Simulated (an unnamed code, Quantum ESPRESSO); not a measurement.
# Gate doping of Cl-CC-Cl chair, 1 layer, part 6 of 7

How rigid are the bands of Cl-CC-Cl chair, 1 layer under field-effect doping?

Quantum ESPRESSO 7.5; plane-wave DFT, PBE, GBRV ultrasoft pseudopotentials; geometry by the unnamed code with PAW datasets.

So far. Step 14 (Band structure: charge 0.0218 e against a gate): Along this path the valence top lies at Γ and the conduction bottom at Γ.

## 16. Self-consistent run: charge -0.0545 e against a gate

g3.in

```
&control
  prefix = 'g3'
  outdir = './out'
  pseudo_dir = './pseudo'
  calculation = 'scf'
  tprnfor = .true.
  tefield = .true.
  dipfield = .true.
  gate = .true.
/
&system
  ibrav = 0
  nat = 4
  ntyp = 2
  ecutwfc = 40
  ecutrho = 200
  occupations = 'smearing'
  smearing = 'fd'
  degauss = 0.004
  edir = 3
  emaxpos = 0.210506
  eopreg = 0.01
  eamp = 0.0
  zgate = 0.222506
  block = .true.
  block_1 = 0.14578
  block_2 = 0.299233
  block_height = 2.0
  tot_charge = -0.0545
  nbnd = 17
/
&electrons
  conv_thr = 1e-07
  mixing_beta = 0.4
  electron_maxstep = 120
  mixing_mode = 'local-TF'
  startingpot = 'file'
/
ATOMIC_SPECIES
  Cl  35.4500  cl_pbe_v1.4.uspp.F.UPF
  C   12.0110  c_pbe_v1.2.uspp.F.UPF
CELL_PARAMETERS angstrom
  2.91236399479853 -0.00000000000000 -0.00000000000000
  -1.45618199739926 2.52218120456265 -0.00000000000000
  -0.00000000000000 -0.00000000000000 26.06666666670000
ATOMIC_POSITIONS crystal
  Cl  0.666666666667 0.333333333333 0.422980793916
  C   0.666666666667 0.333333333333 0.490235704282
  C   0.333333333333 0.666666666667 0.509764295302
  Cl  0.333333333333 0.666666666667 0.577019206500
K_POINTS automatic
  18 18 1 0 0 0
```

Command:

```bash
$ cp -r out/g2.save out/g3.save
$ OMP_NUM_THREADS=1 mpirun -n 4 pw.x -nk 4 -in g3.in > g3.out
```

Output:

```text
[banner, memory and clock lines left out]
Program PWSCF v.7.5 starts
[...]
Message from routine setup:
[...]
number of electrons       =        22.05
     number of Kohn-Sham states=           17
     kinetic-energy cutoff     =      40.0000  Ry
     charge density cutoff     =     200.0000  Ry
[...]
number of k points=    37  Fermi-Dirac smearing, width (Ry)=  0.0040
[...]
Dense  grid:    61901 G-vectors     FFT dimensions: (  25,  25, 225)
[...]
The initial density is read from file :
[...]
negative rho (up, down):  2.993E-02 0.000E+00
[...]
Starting wfcs are   16 randomized atomic wfcs +    1 random wfcs
[...]
negative rho (up, down):  4.211E-02 0.000E+00
[...]
estimated scf accuracy    <       1.33488011 Ry
[...]
negative rho (up, down):  4.253E-02 0.000E+00
[...]
estimated scf accuracy    <       0.13978730 Ry
[...]
negative rho (up, down):  4.230E-02 0.000E+00
[...]
estimated scf accuracy    <       0.05925932 Ry
[...]
negative rho (up, down):  3.937E-02 0.000E+00
[...]
estimated scf accuracy    <       0.01241271 Ry
[...]
negative rho (up, down):  3.715E-02 0.000E+00
[...]
estimated scf accuracy    <       0.00272266 Ry
[...]
negative rho (up, down):  3.458E-02 0.000E+00
[...]
estimated scf accuracy    <       0.00212603 Ry
[...]
negative rho (up, down):  3.337E-02 0.000E+00
[...]
estimated scf accuracy    <       0.00033316 Ry
[...]
negative rho (up, down):  3.250E-02 0.000E+00
[...]
estimated scf accuracy    <       0.00019382 Ry
[...]
negative rho (up, down):  3.153E-02 0.000E+00
[...]
estimated scf accuracy    <       0.00006791 Ry
[...]
negative rho (up, down):  3.123E-02 0.000E+00
[...]
estimated scf accuracy    <       0.00004057 Ry
[...]
negative rho (up, down):  3.022E-02 0.000E+00
[...]
estimated scf accuracy    <       0.00003425 Ry
[...]
negative rho (up, down):  3.000E-02 0.000E+00
[...]
estimated scf accuracy    <       0.00000722 Ry
[...]
negative rho (up, down):  2.990E-02 0.000E+00
[...]
estimated scf accuracy    <       0.00000302 Ry
[...]
negative rho (up, down):  2.979E-02 0.000E+00
[...]
estimated scf accuracy    <       0.00000117 Ry
[...]
negative rho (up, down):  2.976E-02 0.000E+00
[...]
estimated scf accuracy    <       0.00000031 Ry
[...]
negative rho (up, down):  2.975E-02 0.000E+00
[...]
Total length         48.7663 bohr
[...]
estimated scf accuracy    <       0.00000013 Ry
[...]
negative rho (up, down):  2.974E-02 0.000E+00
[...]
Computed dipole along edir(3) :
[...]
Dipole               -0.4436 Ry au,         -1.1275 Debye
        Dipole field         -0.0043 Ry au,
        Potential amp.        0.4208 Ry
        Total length         48.7663 bohr
[...]
the Fermi energy is     1.2945 ev
!    total energy              =     -94.05132974 Ry
     estimated scf accuracy    <       0.00000002 Ry
     smearing contrib. (-TS)   =      -0.00033804 Ry
     internal energy E=F+TS    =     -94.05099170 Ry
[...]
one-electron contribution =   -1146.77503613 Ry
     hartree contribution      =     579.67358605 Ry
     xc contribution           =     -25.94360346 Ry
     ewald contribution        =     504.54536545 Ry
     electric field correction =       0.00191376 Ry
     gate field correction     =      -5.55321737 Ry
     convergence has been achieved in  17 iterations
     negative rho (up, down):  2.974E-02 0.000E+00
[...]
Total force =     0.022731     Total SCF correction =     0.000483
[...]
```

This step gave:

- Fermi energy: 1.294 eV

## 17. Valence density

g3.rho.in

```
&inputpp
  prefix = 'g3'
  outdir = './out'
  filplot = 'g3.rho.dat'
  plot_num = 0
/
```

Command:

```bash
$ OMP_NUM_THREADS=1 mpirun -n 4 pp.x -in g3.rho.in > g3.rho.out
```

This step gave:

```
electrons by integration : 22.05 e
```

## 18. Electrostatic potential

g3.pot.in

```
&inputpp
  prefix = 'g3'
  outdir = './out'
  filplot = 'g3.pot.dat'
  plot_num = 11
/
```

Command:

```bash
$ OMP_NUM_THREADS=1 mpirun -n 4 pp.x -in g3.pot.in > g3.pot.out
```

Each curve counts from the Fermi level of its own run.

The runs together. Table of potential energy by z:

```
z (Å)  3.0×10¹³ electrons per cm² (eV)  3.0×10¹³ holes per cm² (eV)  7.4×10¹³ electrons per cm² (eV)
  0.0                             2.38                         3.91                             2.54
  0.5                             2.38                         3.91                             2.54
  1.0                             2.38                         3.91                             2.54
  1.5                             2.38                         3.91                             2.54
  2.0                             2.38                         3.91                             2.54
  2.5                             2.38                         3.91                             2.54
  3.0                             2.38                         3.91                             2.54
  3.5                             2.38                         3.91                             2.54
  4.0                             23.3                         24.8                             23.4
  4.5                             29.6                         31.1                             29.8
  5.0                             29.6                         31.1                             29.8
  5.5                             29.3                         31.4                             29.0
  6.0                             27.3                         33.4                             24.2
  6.5                             27.5                         33.2                             24.9
  7.0                             27.8                         32.9                             25.6
  7.5                             28.1                         32.6                             26.3
  8.0                             1.13                         5.15                           -0.291
  8.5                             1.39                         4.88                            0.361
  9.0                             1.62                         4.59                            0.953
  9.5                             1.69                         4.15                             1.32
 10.0                            0.674                         2.74                            0.517
 10.5                            -6.59                        -4.76                            -6.66
 11.0                            -20.5                        -18.7                            -20.6
 11.5                            -9.23                        -7.48                            -9.26
 12.0                            -2.47                       -0.752                            -2.49
 12.5                            -10.2                        -8.56                            -10.2
 13.0                            -17.8                        -16.2                            -17.8
 13.5                            -11.7                        -10.1                            -11.7
 14.0                            -2.63                        -1.05                            -2.57
 14.5                            -7.11                        -5.55                            -7.05
 15.0                            -20.2                        -18.7                            -20.1
 15.5                            -8.55                        -6.99                            -8.48
 16.0                            0.549                         2.11                            0.638
 16.5                             2.08                         3.63                             2.20
 17.0                             2.33                         3.87                             2.46
 17.5                             2.37                         3.91                             2.52
 18.0                             2.38                         3.91                             2.53
 18.5                             2.38                         3.91                             2.54
 19.0                             2.38                         3.91                             2.54
 19.5                             2.38                         3.91                             2.54
 20.0                             2.38                         3.91                             2.54
 20.5                             2.38                         3.91                             2.54
 21.0                             2.38                         3.91                             2.54
 21.5                             2.38                         3.91                             2.54
 22.0                             2.38                         3.91                             2.54
 22.5                             2.38                         3.91                             2.54
 23.0                             2.38                         3.91                             2.54
 23.5                             2.38                         3.91                             2.54
 24.0                             2.38                         3.91                             2.54
 24.5                             2.38                         3.91                             2.54
 25.0                             2.38                         3.91                             2.54
 25.5                             2.38                         3.91                             2.54
```

## 19. Bands along a path: charge -0.0545 e against a gate

g3.bands.in

```
&control
  prefix = 'g3.bands'
  outdir = './out'
  pseudo_dir = './pseudo'
  calculation = 'bands'
  tefield = .true.
  dipfield = .true.
  gate = .true.
/
&system
  ibrav = 0
  nat = 4
  ntyp = 2
  ecutwfc = 40
  ecutrho = 200
  occupations = 'smearing'
  smearing = 'fd'
  degauss = 0.004
  edir = 3
  emaxpos = 0.210506
  eopreg = 0.01
  eamp = 0.0
  zgate = 0.222506
  block = .true.
  block_1 = 0.14578
  block_2 = 0.299233
  block_height = 2.0
  tot_charge = -0.0545
  nbnd = 17
/
&electrons
  conv_thr = 1e-07
  mixing_beta = 0.4
  electron_maxstep = 120
  mixing_mode = 'local-TF'
/
ATOMIC_SPECIES
  Cl  35.4500  cl_pbe_v1.4.uspp.F.UPF
  C   12.0110  c_pbe_v1.2.uspp.F.UPF
CELL_PARAMETERS angstrom
  2.91236399479853 -0.00000000000000 -0.00000000000000
  -1.45618199739926 2.52218120456265 -0.00000000000000
  -0.00000000000000 -0.00000000000000 26.06666666670000
ATOMIC_POSITIONS crystal
  Cl  0.666666666667 0.333333333333 0.422980793916
  C   0.666666666667 0.333333333333 0.490235704282
  C   0.333333333333 0.666666666667 0.509764295302
  Cl  0.333333333333 0.666666666667 0.577019206500
K_POINTS crystal_b
4
  0.0000000000 0.0000000000 0.0000000000 14
  0.5000000000 0.0000000000 0.0000000000 14
  0.3333333333 0.3333333333 0.0000000000 14
  0.0000000000 0.0000000000 0.0000000000 1
```

Command:

```bash
$ cp -r out/g3.save out/g3.bands.save
$ cp out/g3.xml out/g3.bands.xml
$ OMP_NUM_THREADS=1 mpirun -n 4 pw.x -nk 4 -in g3.bands.in > g3.bands.out
```

Output:

```text
[banner, memory and clock lines left out]
Program PWSCF v.7.5 starts
[citation notice left out]

[...]
Message from routine setup:
[...]
bravais-lattice index     =            0
     lattice parameter (alat)  =       5.5036  a.u.
     unit-cell volume          =    1292.1235 (a.u.)^3
     number of atoms/cell      =            4
     number of atomic types    =            2
     number of electrons       =        22.05
     number of Kohn-Sham states=           17
     kinetic-energy cutoff     =      40.0000  Ry
     charge density cutoff     =     200.0000  Ry
     Exchange-correlation= SLA  PW   PBE  PBE
                           (   1   4   3   4   0   0   0)

[...]
PseudoPot. # 1 for Cl read from file:
     ./pseudo/cl_pbe_v1.4.uspp.F.UPF
     Pseudo is Ultrasoft + core correction, Zval =  7.0
     Generated by new atomic code, or converted to UPF format
     Using radial grid of  909 points,  6 beta functions with:
                l(1) =   0
                l(2) =   0
                l(3) =   1
                l(4) =   1
                l(5) =   2
                l(6) =   2
     Q(r) pseudized with  8 coefficients,  rinner =    1.300   1.300   1.300
                                                       1.300   1.300

     PseudoPot. # 2 for C  read from file:
     ./pseudo/c_pbe_v1.2.uspp.F.UPF
     Pseudo is Ultrasoft + core correction, Zval =  4.0
     Generated by new atomic code, or converted to UPF format
     Using radial grid of  721 points,  4 beta functions with:
                l(1) =   0
                l(2) =   0
                l(3) =   1
                l(4) =   1
     Q(r) pseudized with  8 coefficients,  rinner =    1.100   1.100   1.100

     atomic species   valence    mass     pseudopotential
     Cl                7.00    35.45000     Cl( 1.00)
     C                 4.00    12.01100     C ( 1.00)

      6 Sym. Ops. (no inversion) found

                                    s                        frac. trans.

      isym =  1     identity

 cryst.   s( 1) = (     1          0          0      )
                  (     0          1          0      )
                  (     0          0          1      )

 cart.    s( 1) = (  1.0000000 -0.0000000  0.0000000 )
                  (  0.0000000  1.0000000  0.0000000 )
                  (  0.0000000  0.0000000  1.0000000 )

      isym =  2     120 deg rotation - cryst. axis [0,0,1]

 cryst.   s( 2) = (     0          1          0      )
                  (    -1         -1          0      )
                  (     0          0          1      )

 cart.    s( 2) = ( -0.5000000 -0.8660254  0.0000000 )
                  (  0.8660254 -0.5000000  0.0000000 )
                  (  0.0000000  0.0000000  1.0000000 )

      isym =  3     120 deg rotation - cryst. axis [0,0,-1]

 cryst.   s( 3) = (    -1         -1          0      )
                  (     1          0          0      )
                  (     0          0          1      )

 cart.    s( 3) = ( -0.5000000  0.8660254  0.0000000 )
                  ( -0.8660254 -0.5000000  0.0000000 )
                  (  0.0000000  0.0000000  1.0000000 )

      isym =  4     inv. 180 deg rotation - cart. axis [1,0,0]

 cryst.   s( 4) = (    -1          0          0      )
                  (     1          1          0      )
                  (     0          0          1      )

 cart.    s( 4) = ( -1.0000000  0.0000000  0.0000000 )
                  (  0.0000000  1.0000000  0.0000000 )
                  (  0.0000000  0.0000000  1.0000000 )

      isym =  5     inv. 180 deg rotation - cryst. axis [0,1,0]

 cryst.   s( 5) = (     1          1          0      )
                  (     0         -1          0      )
                  (     0          0          1      )

 cart.    s( 5) = (  0.5000000  0.8660254  0.0000000 )
                  (  0.8660254 -0.5000000  0.0000000 )
                  (  0.0000000  0.0000000  1.0000000 )

      isym =  6     inv. 180 deg rotation - cryst. axis [1,1,0]

 cryst.   s( 6) = (     0         -1          0      )
                  (    -1          0          0      )
                  (     0          0          1      )

 cart.    s( 6) = (  0.5000000 -0.8660254  0.0000000 )
                  ( -0.8660254 -0.5000000  0.0000000 )
                  (  0.0000000  0.0000000  1.0000000 )

[...]
number of k points=    43  Fermi-Dirac smearing, width (Ry)=  0.0040
[...]
Dense  grid:    61901 G-vectors     FFT dimensions: (  25,  25, 225)

     Smooth grid:    44023 G-vectors     FFT dimensions: (  24,  24, 200)

     Adding charged plate to compensate the charge of the system - add_gatefield
     see PRB 89, 245406 (2014), works only for 2D systems perpendicular to z
                                i.e. 3rd lattice vector is (0,0,c)

        prefactor of the potential in [Ha a.u.]:    -0.013054
               position of the gate within cell:     0.22251
         ion-gate + gate-gate contribution to the total energy:    -5.553217
                         gate-gate contribution:     0.005841

        Adding potential to prevent charge spilling into region of the gate
        Potential is linearly increased and decreased within the first/last eopreg of block_size
        block_size =  0.15345 in units of unit cell length
        block_height =  2.00000 in Ry

     The potential is recalculated from file :
     ./out/g3.bands.save/charge-density

     negative rho (up, down):  2.974E-02 0.000E+00

     Adding external electric field

     Computed dipole along edir(3) :
        Elec. dipole         -2.2798 Ry au,         -5.7948 Debye
        Ion. dipole          -2.2842 Ry au,         -5.8058 Debye
        Dipole               -0.4436 Ry au,         -1.1275 Debye
        Dipole field         -0.0043 Ry au,

        Potential amp.        0.4208 Ry
        Total length         48.7663 bohr

     Starting wfcs are   16 randomized atomic wfcs +    1 random wfcs

     Band Structure Calculation
     Davidson diagonalization with overlap

     Computing kpt #:     1  of    11 on this pool

     Computing kpt #:     2  of    11 on this pool

     Computing kpt #:     3  of    11 on this pool

     Computing kpt #:     4  of    11 on this pool

     Computing kpt #:     5  of    11 on this pool

     Computing kpt #:     6  of    11 on this pool

     Computing kpt #:     7  of    11 on this pool

     Computing kpt #:     8  of    11 on this pool

     Computing kpt #:     9  of    11 on this pool

     Computing kpt #:    10  of    11 on this pool

     Computing kpt #:    11  of    11 on this pool

     ethr =  4.53E-10,  avg # of iterations = 64.5

     End of band structure calculation

          k = 0.0000 0.0000 0.0000 (  5607 PWs)   bands (ev):

   -20.2527 -18.7674 -15.1680  -9.8833  -6.2199  -4.5926  -4.5926  -1.6314
    -1.6314  -0.3499  -0.3499   1.1513   1.3620   2.5906   3.4422   3.4422
     3.7199

          k = 0.0357 0.0206 0.0000 (  5607 PWs)   bands (ev):

   -20.2336 -18.7519 -15.1502  -9.8713  -6.2218  -4.7190  -4.6301  -1.7158
    -1.6436  -0.4458  -0.3687   1.1889   1.4477   2.6086   3.4438   3.4922
     3.7503

[...]
```

This step gave:

* valence top, on the run's zero: -0.3499 eV
* conduction bottom, on the run's zero: 1.151 eV
* gap by band count: 1.501 eV

Band numbers count within the set of bands kept for display. Electronic bands along the path, in eV, zero at the Fermi level; # counts the bands kept:

| point | #4 | #5 | #6 | #7 | #8 | #9 | #10 | #11 |
| --- | --- | --- | --- | --- | --- | --- | --- | --- |
| Γ | -2.93 | -2.93 | -1.64 | -1.64 | -0.14 | 0.07 | 1.30 | 2.15 |
| halfway | -5.39 | -4.66 | -3.49 | -2.33 | 0.51 | 0.90 | 1.94 | 3.79 |
| M | -6.98 | -6.84 | -4.03 | -2.91 | 0.16 | 1.96 | 2.19 | 4.26 |
| halfway | -6.93 | -6.65 | -5.07 | -4.12 | 1.83 | 2.19 | 2.55 | 4.05 |
| K | -7.05 | -6.03 | -5.88 | -5.65 | 2.32 | 2.51 | 3.55 | 4.76 |
| halfway | -5.43 | -5.27 | -3.89 | -3.09 | 1.13 | 1.63 | 2.08 | 3.27 |
| Γ | -2.93 | -2.93 | -1.64 | -1.64 | -0.14 | 0.07 | 1.30 | 2.15 |

An edge by band count lies at the Fermi level or within reach of the smearing, so that band is partly filled.

Along this path the valence top lies at Γ and the conduction bottom at Γ.

[end of part 6 of 7]

[Logs are printed without paths, hosts, clocks, repeated set-up lines and the standing remarks that a program may print on its own settings, such as how far it seeks lower states.]

[Hosts, paths, dates, database ids (printed as entryN), source tags and the programs' standing remarks are cut or masked in the printed files.]

[Maps of the electrostatic potential energy from the unnamed code leave out the sawtooth potential of an applied field or a dipole correction, so their vacuum need not be flat; planar profiles and work functions include it.]
